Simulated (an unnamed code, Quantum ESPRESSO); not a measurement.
# Tuning the work function of Pt(100), part 3 of 7

Aim: how a monolayer of each of several elements shifts the work function of Pt(100).

Quantum ESPRESSO 7.5; plane-wave DFT, PBE, GBRV ultrasoft pseudopotentials; geometry by the unnamed code with PAW datasets.

So far. Step 3 (SCF with pw.x, clean face): The run needed 26 iterations to bring the estimated error under 1e-07 Ry; the largest force on any atom, held or free, is 0.38 eV/Å. Step 3 (SCF with pw.x, clean face): Inside the slab this potential holds the local part of the pseudopotentials, which can be repulsive at the nuclei; only its value in the vacuum has a meaning of its own.

### 4. Projected density of states, clean face

projwfc.x splits the states by atom and orbital; the spilling says how much the atomic basis misses.

File clean.pdos.in:

```
&projwfc
  prefix = 'clean.esm'
  outdir = './out'
  filpdos = 'clean.pdos'
  Emin = -13.705
  Emax = -1.705
  DeltaE = 0.1
  ngauss = 0
  degauss = 0.01
/
```

Run with:

```
$ OMP_NUM_THREADS=1 mpirun -n 4 projwfc.x -in clean.pdos.in > clean.pdos.out
```

Numbers of over 12 decimals in the logs are rounded to 6 here.

Output:

```text
[banner, memory and clock lines left out]
Program PROJWFC v.7.5 starts

          URL

     ./out/clean.esm.save/

     IMPORTANT: XC functional enforced from input :
     Exchange-correlation= PBE
                           (   1   4   3   4   0   0   0)
     Any further DFT definition will be discarded
     Please, verify this is what you really want

     negative rho (up, down):  9.055E-01 0.000E+00

     Gaussian broadening (read from input): ngauss,degauss=   0    0.010000

     Calling projwave ....
     one sub-group per band group will be used

     linear algebra parallelized on   4 procs

  Problem Sizes
  natomwfc =           60
  nx       =           30
  nbnd     =           48
  nkstot   =           21
  npwx     =         1386
  nkb      =           90

     Atomic states used for projection
     (read from pseudopotential files):

     state #   1: atom   1 (Pt ), wfc  1 (l=1 m= 1)
     state #   2: atom   1 (Pt ), wfc  1 (l=1 m= 2)
     state #   3: atom   1 (Pt ), wfc  1 (l=1 m= 3)
     state #   4: atom   1 (Pt ), wfc  2 (l=2 m= 1)
     state #   5: atom   1 (Pt ), wfc  2 (l=2 m= 2)
     state #   6: atom   1 (Pt ), wfc  2 (l=2 m= 3)
     state #   7: atom   1 (Pt ), wfc  2 (l=2 m= 4)
     state #   8: atom   1 (Pt ), wfc  2 (l=2 m= 5)
     state #   9: atom   1 (Pt ), wfc  3 (l=0 m= 1)
     state #  10: atom   1 (Pt ), wfc  4 (l=1 m= 1)
     state #  11: atom   1 (Pt ), wfc  4 (l=1 m= 2)
     state #  12: atom   1 (Pt ), wfc  4 (l=1 m= 3)
     state #  13: atom   2 (Pt ), wfc  1 (l=1 m= 1)
     state #  14: atom   2 (Pt ), wfc  1 (l=1 m= 2)
     state #  15: atom   2 (Pt ), wfc  1 (l=1 m= 3)
     state #  16: atom   2 (Pt ), wfc  2 (l=2 m= 1)
     state #  17: atom   2 (Pt ), wfc  2 (l=2 m= 2)
     state #  18: atom   2 (Pt ), wfc  2 (l=2 m= 3)
     state #  19: atom   2 (Pt ), wfc  2 (l=2 m= 4)
     state #  20: atom   2 (Pt ), wfc  2 (l=2 m= 5)
     state #  21: atom   2 (Pt ), wfc  3 (l=0 m= 1)
     state #  22: atom   2 (Pt ), wfc  4 (l=1 m= 1)
     state #  23: atom   2 (Pt ), wfc  4 (l=1 m= 2)
     state #  24: atom   2 (Pt ), wfc  4 (l=1 m= 3)
     state #  25: atom   3 (Pt ), wfc  1 (l=1 m= 1)
     state #  26: atom   3 (Pt ), wfc  1 (l=1 m= 2)
     state #  27: atom   3 (Pt ), wfc  1 (l=1 m= 3)
     state #  28: atom   3 (Pt ), wfc  2 (l=2 m= 1)
     state #  29: atom   3 (Pt ), wfc  2 (l=2 m= 2)
     state #  30: atom   3 (Pt ), wfc  2 (l=2 m= 3)
     state #  31: atom   3 (Pt ), wfc  2 (l=2 m= 4)
     state #  32: atom   3 (Pt ), wfc  2 (l=2 m= 5)
     state #  33: atom   3 (Pt ), wfc  3 (l=0 m= 1)
     state #  34: atom   3 (Pt ), wfc  4 (l=1 m= 1)
     state #  35: atom   3 (Pt ), wfc  4 (l=1 m= 2)
     state #  36: atom   3 (Pt ), wfc  4 (l=1 m= 3)
     state #  37: atom   4 (Pt ), wfc  1 (l=1 m= 1)
     state #  38: atom   4 (Pt ), wfc  1 (l=1 m= 2)
     state #  39: atom   4 (Pt ), wfc  1 (l=1 m= 3)
     state #  40: atom   4 (Pt ), wfc  2 (l=2 m= 1)
     state #  41: atom   4 (Pt ), wfc  2 (l=2 m= 2)
     state #  42: atom   4 (Pt ), wfc  2 (l=2 m= 3)
     state #  43: atom   4 (Pt ), wfc  2 (l=2 m= 4)
     state #  44: atom   4 (Pt ), wfc  2 (l=2 m= 5)
     state #  45: atom   4 (Pt ), wfc  3 (l=0 m= 1)
     state #  46: atom   4 (Pt ), wfc  4 (l=1 m= 1)
     state #  47: atom   4 (Pt ), wfc  4 (l=1 m= 2)
     state #  48: atom   4 (Pt ), wfc  4 (l=1 m= 3)
     state #  49: atom   5 (Pt ), wfc  1 (l=1 m= 1)
     state #  50: atom   5 (Pt ), wfc  1 (l=1 m= 2)
     state #  51: atom   5 (Pt ), wfc  1 (l=1 m= 3)
     state #  52: atom   5 (Pt ), wfc  2 (l=2 m= 1)
     state #  53: atom   5 (Pt ), wfc  2 (l=2 m= 2)
     state #  54: atom   5 (Pt ), wfc  2 (l=2 m= 3)
     state #  55: atom   5 (Pt ), wfc  2 (l=2 m= 4)
     state #  56: atom   5 (Pt ), wfc  2 (l=2 m= 5)
     state #  57: atom   5 (Pt ), wfc  3 (l=0 m= 1)
     state #  58: atom   5 (Pt ), wfc  4 (l=1 m= 1)
     state #  59: atom   5 (Pt ), wfc  4 (l=1 m= 2)
     state #  60: atom   5 (Pt ), wfc  4 (l=1 m= 3)

[... projections of each state ...]
Lowdin Charges:

     Atom #   1: total charge =  15.9696, s =  0.4483,
     Atom #   1: total charge =  15.9696, p =  6.7832, pz=  2.1816, px=  2.3008, py=  2.3008,
     Atom #   1: total charge =  15.9696, d =  8.7381, dz2=  1.8369, dxz=  1.7568, dyz=  1.7568, dx2-y2=  1.5815, dxy=  1.8062,
     Atom #   2: total charge =  16.0115, s =  0.3536,
     Atom #   2: total charge =  16.0115, p =  7.0267, pz=  2.3615, px=  2.3326, py=  2.3326,
     Atom #   2: total charge =  16.0115, d =  8.6311, dz2=  1.8312, dxz=  1.6458, dyz=  1.6458, dx2-y2=  1.6712, dxy=  1.8372,
     Atom #   3: total charge =  15.9820, s =  0.3506,
     Atom #   3: total charge =  15.9820, p =  6.9950, pz=  2.3350, px=  2.3300, py=  2.3300,
     Atom #   3: total charge =  15.9820, d =  8.6363, dz2=  1.8163, dxz=  1.6631, dyz=  1.6631, dx2-y2=  1.6837, dxy=  1.8100,
     Atom #   4: total charge =  16.0141, s =  0.3567,
     Atom #   4: total charge =  16.0141, p =  7.0188, pz=  2.3565, px=  2.3311, py=  2.3311,
     Atom #   4: total charge =  16.0141, d =  8.6387, dz2=  1.8236, dxz=  1.6562, dyz=  1.6562, dx2-y2=  1.6569, dxy=  1.8457,
     Atom #   5: total charge =  15.9696, s =  0.4498,
     Atom #   5: total charge =  15.9696, p =  6.7825, pz=  2.1812, px=  2.3006, py=  2.3006,
     Atom #   5: total charge =  15.9696, d =  8.7373, dz2=  1.8327, dxz=  1.7605, dyz=  1.7605, dx2-y2=  1.5785, dxy=  1.8051,
     Spilling Parameter:   0.0007

Note: The following floating-point exceptions are signalling: IEEE_DIVIDE_BY_ZERO IEEE_UNDERFLOW_FLAG
Note: The following floating-point exceptions are signalling: IEEE_DIVIDE_BY_ZERO IEEE_UNDERFLOW_FLAG
Note: The following floating-point exceptions are signalling: IEEE_DIVIDE_BY_ZERO IEEE_UNDERFLOW_FLAG
Note: The following floating-point exceptions are signalling: IEEE_DIVIDE_BY_ZERO IEEE_UNDERFLOW_FLAG
```

Read from the output:

| Item | Value |
| --- | --- |
| spilling of the projection | 7.00e-4 |

Projected DOS an atom over height of the atomic layer and energy from the Fermi level. Columns are the atomic layers from the bottom up.

Ten even steps from '0' (0.07 states/eV) to '9' (2.71 states/eV), each cell a mean:
```
00000
10001
43334
66766
65357
84348
74547
73547
63437
74457
45555
67965
44544
35553
34343
25363
26462
25641
02320
01210
00000
00000
```
Columns: height of the atomic layer (Å) from -3.96 to 3.96; rows upwards: energy from the Fermi level (eV) from -8.00 to 1.40.

The atomic orbitals miss 0.1 % of the occupied states; for empty states the projections can miss much more.

### 5. Geometry from the unnamed code, Cu overlayer

Level of this step: plane-wave DFT, PBE, unnamed-code PAW (unnamed code).

System of this step: Pt(100), 5 layers, one monolayer of Cu on hollow sites. The cell holds 6 atoms: 5 Pt and 1 Cu. Cell: a = 2.772 Å, b = 2.772 Å, c = 26.840 Å, α = 90.0°, β = 90.0°, γ = 90.0°. It derives from Pt. Vacuum lies along c.

File input.yaml:

```yaml
crystal:
  lattice:
    - [2.7718585823, 0.0, 0.0]
    - [0.0, 2.7718585823, 0.0]
    - [0.0, 0.0, 26.84]
  atoms:
    - { symbol: Pt, position: [0.0, 0.0, 0.3092399404] }
    - { symbol: Pt, position: [0.5, 0.5, 0.3822652757] }
    - { symbol: Pt, position: [0.0, 0.0, 0.455290611] }
    - { symbol: Pt, position: [0.5, 0.5, 0.5283159463] }
    - { symbol: Pt, position: [0.0, 0.0, 0.6013412817] }
    - { symbol: Cu, position: [0.5, 0.5, 0.6694405941] }
kpoints:
  mp_grid: { grid: [10, 10, 1] }
hamiltonian:
  xc: pbe
scf:
  occupations: { method: fermi_dirac, width: 0.1 }
  convergence: { dr2_threshold: 1.0e-08 }
efield:
  axis: 3
  dipole_correction: true
  ramp_position: 0.97
  ramp_width: 0.04
relax:
  f_tol: 0.01
  constraints: [{ sites: [0, 1, 2] }]
output:
  write_potential: true
  write_density: true
  volumetric_format: npy
```

Run with:

```
$ dft run input.yaml --threads 4 --pin off --max-ram 8192MiB --backend cpu --events-out ev --progress --plain --runs-dir out
```

Output:

```text
[...]
Crystal: 6 atoms, lattice volume = 206.217 Å³
Basis set: ecut = 420 eV, 4101 PW (Γ), exchange–correlation on 40×40×360 points (8 copies of the dense FFT grid, shifted against one another)
Bands: 66, of which v1, the nominal top of the filled ones, is band 55 counted from 1 (54 counted from 0)
Symmetry: 8 space group operations
[...]
F+E_penalty+E_count = -69238.91725898 eV   max|allowed force component| = 1.514e-3 eV/Å
  atoms:
    - { symbol: Pt, position: [0.0, 0.0, 0.309240] }
    - { symbol: Pt, position: [0.5, 0.5, 0.382265] }
    - { symbol: Pt, position: [0.0, 0.0, 0.455291] }
    - { symbol: Pt, position: [0.5, 0.5, 0.530793] }
    - { symbol: Pt, position: [1.041889810873695e-17, 0.0, 0.606879] }
    - { symbol: Cu, position: [0.5, 0.5, 0.671022] }
[key lines of the parts left out:]
SCF converged after 8 iterations
Free energy (F): -69238.917259 eV
Fermi energy:    6.599366 eV
Dipole field:    D = 0.046636 V/Å  (p = 0.053148 e·Å, saw-weighted, corrected)
Work function:   Φ+ = 4.3805 eV   Φ− = 5.6322 eV
```

Elapsed: 23 s, on 4 threads; peak memory 0.67 GiB; 90 s of CPU time.

The steps of the relaxation:

```csv
step,energy less that of the first step (eV),largest force component (eV/Å)
1,0.0000,1.0195
2,-0.0585,0.1824
3,-0.0630,0.0320
4,-0.0631,0.0015
```

Forces are held to the 8 operations that the run works with; a distortion that breaks them can't arise in this run.

The atoms that moved most (Å):

```csv
atom,dx,dy,dz,length
Pt5,0.000,0.000,0.149,0.149
Pt4,0.000,0.000,0.066,0.066
Cu6,0.000,0.000,0.042,0.042
```

The relaxation lowers the energy by 11 meV an atom. Held were the atoms numbered 1, 2 and 3; the forces quoted are those on the free ones.

Read from the output:

- free energy: -69238.9173 eV
- energy at zero smearing: -69238.7761 eV
- smearing term TS: 0.2823 eV
- Fermi energy: 6.599 eV
- work function of the upper face: 4.380 eV
- work function of the lower face: 5.632 eV
- dipole along the normal: 0.05315 e·Å

### 6. Ground state, Cu overlayer

Level of this step: plane-wave DFT, PBE, GBRV ultrasoft pseudopotentials (Quantum ESPRESSO 7.5).

File Cu.esm.in:

```
&control
  prefix = 'Cu.esm'
  outdir = './out'
  pseudo_dir = './pseudo'
  calculation = 'scf'
  tprnfor = .true.
/
&system
  ibrav = 0
  nat = 6
  ntyp = 2
  ecutwfc = 40
  ecutrho = 200
  occupations = 'smearing'
  smearing = 'mv'
  degauss = 0.02
  assume_isolated = 'esm'
  esm_bc = 'bc1'
/
&electrons
  conv_thr = 1e-07
  mixing_beta = 0.4
  electron_maxstep = 120
  mixing_mode = 'local-TF'
/
ATOMIC_SPECIES
  Pt  195.0840  pt_pbe_v1.4.uspp.F.UPF
  Cu  63.5460  cu_pbe_v1.2.uspp.F.UPF
CELL_PARAMETERS angstrom
  2.77185858230000 0.00000000000000 0.00000000000000
  0.00000000000000 2.77185858230000 0.00000000000000
  0.00000000000000 0.00000000000000 26.84000000000000
ATOMIC_POSITIONS crystal
  Pt  0.000000000000 0.000000000000 -0.180890929427
  Pt  0.500000000000 0.500000000000 -0.107865594127
  Pt  0.000000000000 0.000000000000 -0.034840258827
  Pt  0.500000000000 0.500000000000 0.040662325172
  Pt  0.000000000000 0.000000000000 0.116748528153
  Cu  0.500000000000 0.500000000000 0.180890929427
K_POINTS automatic
  10 10 1 0 0 0
```

Run with:

```
$ OMP_NUM_THREADS=1 mpirun -n 4 pw.x -nk 4 -in Cu.esm.in > Cu.esm.out
```

Output:

```text
[banner, memory and clock lines left out]
Program PWSCF v.7.5 starts

          URL

     Message from routine setup:
     using ibrav=0 with symmetry is DISCOURAGED, use correct ibrav instead

     G-vector sticks info

     bravais-lattice index     =            0
     lattice parameter (alat)  =       5.2381  a.u.
     unit-cell volume          =    1391.6219 (a.u.)^3
     number of atoms/cell      =            6
     number of atomic types    =            2
     number of electrons       =        99.00
     number of Kohn-Sham states=           60
     kinetic-energy cutoff     =      40.0000  Ry
     charge density cutoff     =     200.0000  Ry
     scf convergence threshold =      1.0E-07
     mixing beta               =       0.4000
     number of iterations used =            8  local-TF  mixing
     Exchange-correlation= SLA  PW   PBE  PBE
                           (   1   4   3   4   0   0   0)

     Effective Screening Medium Method
     Boundary Conditions: Vacuum-Slab-Vacuum
     total charge in unit cell        =   0.0000
     grid points for fit at edges     =        4

     celldm(1)=   5.238054  celldm(2)=   0.000000  celldm(3)=   0.000000
     celldm(4)=   0.000000  celldm(5)=   0.000000  celldm(6)=   0.000000

     crystal axes: (cart. coord. in units of alat)
               a(1) = (   1.000000   0.000000   0.000000 )
               a(2) = (   0.000000   1.000000   0.000000 )
               a(3) = (   0.000000   0.000000   9.683034 )

     reciprocal axes: (cart. coord. in units 2 pi/alat)
               b(1) = (  1.000000  0.000000  0.000000 )
               b(2) = (  0.000000  1.000000  0.000000 )
               b(3) = (  0.000000  0.000000  0.103273 )

     PseudoPot. # 1 for Pt read from file:
     ./pseudo/pt_pbe_v1.4.uspp.F.UPF
     Pseudo is Ultrasoft + core correction, Zval = 16.0
     Generated by new atomic code, or converted to UPF format
     Using radial grid of  985 points,  6 beta functions with:
                l(1) =   0
                l(2) =   0
                l(3) =   1
                l(4) =   1
                l(5) =   2
                l(6) =   2
     Q(r) pseudized with  8 coefficients,  rinner =    1.300   1.300   1.300
                                                       1.300   1.300

     PseudoPot. # 2 for Cu read from file:
     ./pseudo/cu_pbe_v1.2.uspp.F.UPF
     Pseudo is Ultrasoft + core correction, Zval = 19.0
     Generated by new atomic code, or converted to UPF format
     Using radial grid of  867 points,  6 beta functions with:
                l(1) =   0
                l(2) =   0
                l(3) =   1
                l(4) =   1
                l(5) =   2
                l(6) =   2
     Q(r) pseudized with  8 coefficients,  rinner =    1.150   1.150   1.150
                                                       1.150   1.150

[...]
estimated scf accuracy    <    8197.31579363 Ry

     iteration #  5     ecut=    40.00 Ry     beta= 0.40
     Davidson diagonalization with overlap
     ethr =  1.00E-02,  avg # of iterations = 51.5

     negative rho (up, down):  4.451E+00 0.000E+00

     total energy              =   -3129.94155252 Ry
     estimated scf accuracy    <   32045.18673347 Ry

     iteration #  6     ecut=    40.00 Ry     beta= 0.40
     Davidson diagonalization with overlap
     ethr =  1.00E-02,  avg # of iterations =  6.6

     negative rho (up, down):  3.951E+00 0.000E+00

     total energy              =   -2900.46603738 Ry
     estimated scf accuracy    <   34010.87339006 Ry

     iteration #  7     ecut=    40.00 Ry     beta= 0.40
     Davidson diagonalization with overlap
     ethr =  1.00E-02,  avg # of iterations =  1.0

     negative rho (up, down):  6.876E+00 0.000E+00

     total energy              =   -2604.53279659 Ry
     estimated scf accuracy    <   32459.19861226 Ry

     iteration #  8     ecut=    40.00 Ry     beta= 0.40
     Davidson diagonalization with overlap
     ethr =  1.00E-02,  avg # of iterations =  2.1

     negative rho (up, down):  4.488E+00 0.000E+00

     total energy              =   -3389.60425253 Ry
     estimated scf accuracy    <   32355.88925970 Ry

     iteration #  9     ecut=    40.00 Ry     beta= 0.40
     Davidson diagonalization with overlap
     ethr =  1.00E-02,  avg # of iterations =  2.1

     negative rho (up, down):  5.691E+00 0.000E+00

     total energy              =   -3679.88646599 Ry
     estimated scf accuracy    <   33686.68446620 Ry

     iteration # 10     ecut=    40.00 Ry     beta= 0.40
     Davidson diagonalization with overlap
     ethr =  1.00E-02,  avg # of iterations =  1.8

     negative rho (up, down):  1.575E+01 0.000E+00

     total energy              =   -2785.16710814 Ry
     estimated scf accuracy    <   33283.22416042 Ry

     iteration # 11     ecut=    40.00 Ry     beta= 0.40
     Davidson diagonalization with overlap
     c_bands:  2 eigenvalues not converged
     ethr =  1.00E-02,  avg # of iterations = 11.7

     negative rho (up, down):  7.323E+01 0.000E+00

     total energy              =  -23546.44263357 Ry
     estimated scf accuracy    <   35401.79229269 Ry

     iteration # 12     ecut=    40.00 Ry     beta= 0.40
     Davidson diagonalization with overlap
     c_bands:  4 eigenvalues not converged
     c_bands:  4 eigenvalues not converged
     c_bands:  2 eigenvalues not converged
     c_bands:  3 eigenvalues not converged
     ethr =  1.00E-02,  avg # of iterations = 30.3

     negative rho (up, down):  3.570E+01 0.000E+00

     total energy              =   -5819.23827053 Ry
     estimated scf accuracy    <   28471.60919712 Ry

     iteration # 13     ecut=    40.00 Ry     beta= 0.40
     Davidson diagonalization with overlap
     c_bands:  1 eigenvalues not converged
     c_bands:  2 eigenvalues not converged
     c_bands:  1 eigenvalues not converged
     ethr =  1.00E-02,  avg # of iterations = 15.9

     negative rho (up, down):  1.024E+02 0.000E+00

     total energy              =   -5267.30104636 Ry
     estimated scf accuracy    <   33292.82871826 Ry

     iteration # 14     ecut=    40.00 Ry     beta= 0.40
     Davidson diagonalization with overlap
     c_bands: 15 eigenvalues not converged
[MPI's abort notice left out]

"abort". This may have caused other processes in the application to be
terminated by signals sent by prterun (as reported here).
```

Residual by cycle:

cycle, log10 residual and a bar from the least value:
```
        1        3.6 
        2        4.5 ############################
        3        4.1 ##############
        4        3.9 ##########
        5        4.5 #############################
        6        4.5 #############################
        8        4.5 #############################
        9        4.5 #############################
       10        4.5 #############################
       11        4.5 ##############################
       12        4.5 ###########################
       13        4.5 #############################
```

The run ended with an error.

After 13 cycles the residual stands at 33293.

The message is a late symptom: the SCF loop had diverged, with an estimated accuracy of 3.33e+04 Ry in its last cycle.

### 7. Relaxation with the unnamed code, Ag overlayer

Level of this step: plane-wave DFT, PBE, unnamed-code PAW (unnamed code).

System of this step: Pt(100), 5 layers, one monolayer of Ag on hollow sites. The cell holds 6 atoms: 5 Pt and 1 Ag. Cell: a = 2.772 Å, b = 2.772 Å, c = 26.840 Å, α = 90.0°, β = 90.0°, γ = 90.0°. It derives from Pt. Vacuum lies along c.

input.yaml is the input of step 5 with these lines changed:

```diff
@@ -11,3 +11,3 @@
     - { symbol: Pt, position: [0.0, 0.0, 0.6013412817] }
-    - { symbol: Cu, position: [0.5, 0.5, 0.6694405941] }
+    - { symbol: Ag, position: [0.5, 0.5, 0.6763628503] }
 kpoints:
```

Run with:

```
$ dft run input.yaml --threads 4 --pin off --max-ram 8192MiB --backend cpu --events-out ev --progress --plain --runs-dir out
```

Output:

```text
[...]
Crystal: 6 atoms, lattice volume = 206.217 Å³
Basis set: ecut = 420 eV, 4101 PW (Γ), exchange–correlation on 40×40×360 points (8 copies of the dense FFT grid, shifted against one another)
Bands: 66, of which v1, the nominal top of the filled ones, is band 55 counted from 1 (54 counted from 0)
Symmetry: 8 space group operations
[...]
F+E_penalty+E_count = -70204.40273017 eV   max|allowed force component| = 3.585e-4 eV/Å
  atoms:
    - { symbol: Pt, position: [0.0, 0.0, 0.309240] }
    - { symbol: Pt, position: [0.5, 0.5, 0.382265] }
    - { symbol: Pt, position: [0.0, 0.0, 0.455291] }
    - { symbol: Pt, position: [0.5, 0.5, 0.530818] }
    - { symbol: Pt, position: [9.143946107526407e-18, 0.0, 0.606202] }
    - { symbol: Ag, position: [0.5, 0.5, 0.684988] }
[key lines of the parts left out:]
SCF converged after 7 iterations
Free energy (F): -70204.402730 eV
Fermi energy:    7.144801 eV
Dipole field:    D = 0.044242 V/Å  (p = 0.050419 e·Å, saw-weighted, corrected)
Work function:   Φ+ = 4.4492 eV   Φ− = 5.6367 eV
```

It took 22 s on 4 threads; peak memory 0.67 GiB.

The steps of the relaxation:

```csv
step,energy less that of the first step (eV),largest force component (eV/Å)
1,0.0000,0.5498
2,-0.0527,0.1730
3,-0.0577,0.0206
4,-0.0577,0.0004
```

The atoms that moved most (Å):

```csv
atom,dx,dy,dz,length
Ag6,0.000,0.000,0.231,0.231
Pt5,0.000,0.000,0.130,0.130
Pt4,0.000,0.000,0.067,0.067
```

The relaxed structure:

```xyz
6
Lattice="2.7719 0.0000 0.0000 0.0000 2.7719 0.0000 0.0000 0.0000 26.8400" Properties=species:S:1:pos:R:3
Pt    0.0000    0.0000    8.3000
Pt    1.3859    1.3859   10.2600
Pt    0.0000    0.0000   12.2200
Pt    1.3859    1.3859   14.2472
Pt    0.0000    0.0000   16.2705
Ag    1.3859    1.3859   18.3851
```

The relaxation lowers the energy by 10 meV an atom. Held were the atoms numbered 1, 2 and 3; the forces quoted are those on the free ones.

This step gave:

| Item | Value |
| --- | --- |
| free energy | -70204.4027 eV |
| energy at zero smearing | -70204.2675 eV |
| smearing term TS | 0.2704 eV |
| Fermi energy | 7.145 eV |
| work function of the upper face | 4.449 eV |
| work function of the lower face | 5.637 eV |
| dipole along the normal | 0.05042 e·Å |

(Continued in part 4 of 7.)

[Logs are printed without paths, hosts, clocks, repeated set-up lines and the standing remarks that a program may print on its own settings, such as how far it seeks lower states.]

[Hosts, paths, dates, database ids (printed as entryN), source tags and the programs' standing remarks are cut or masked in the printed files.]

[Maps of the electrostatic potential energy from the unnamed code leave out the sawtooth potential of an applied field or a dipole correction, so their vacuum need not be flat; planar profiles and work functions include it.]
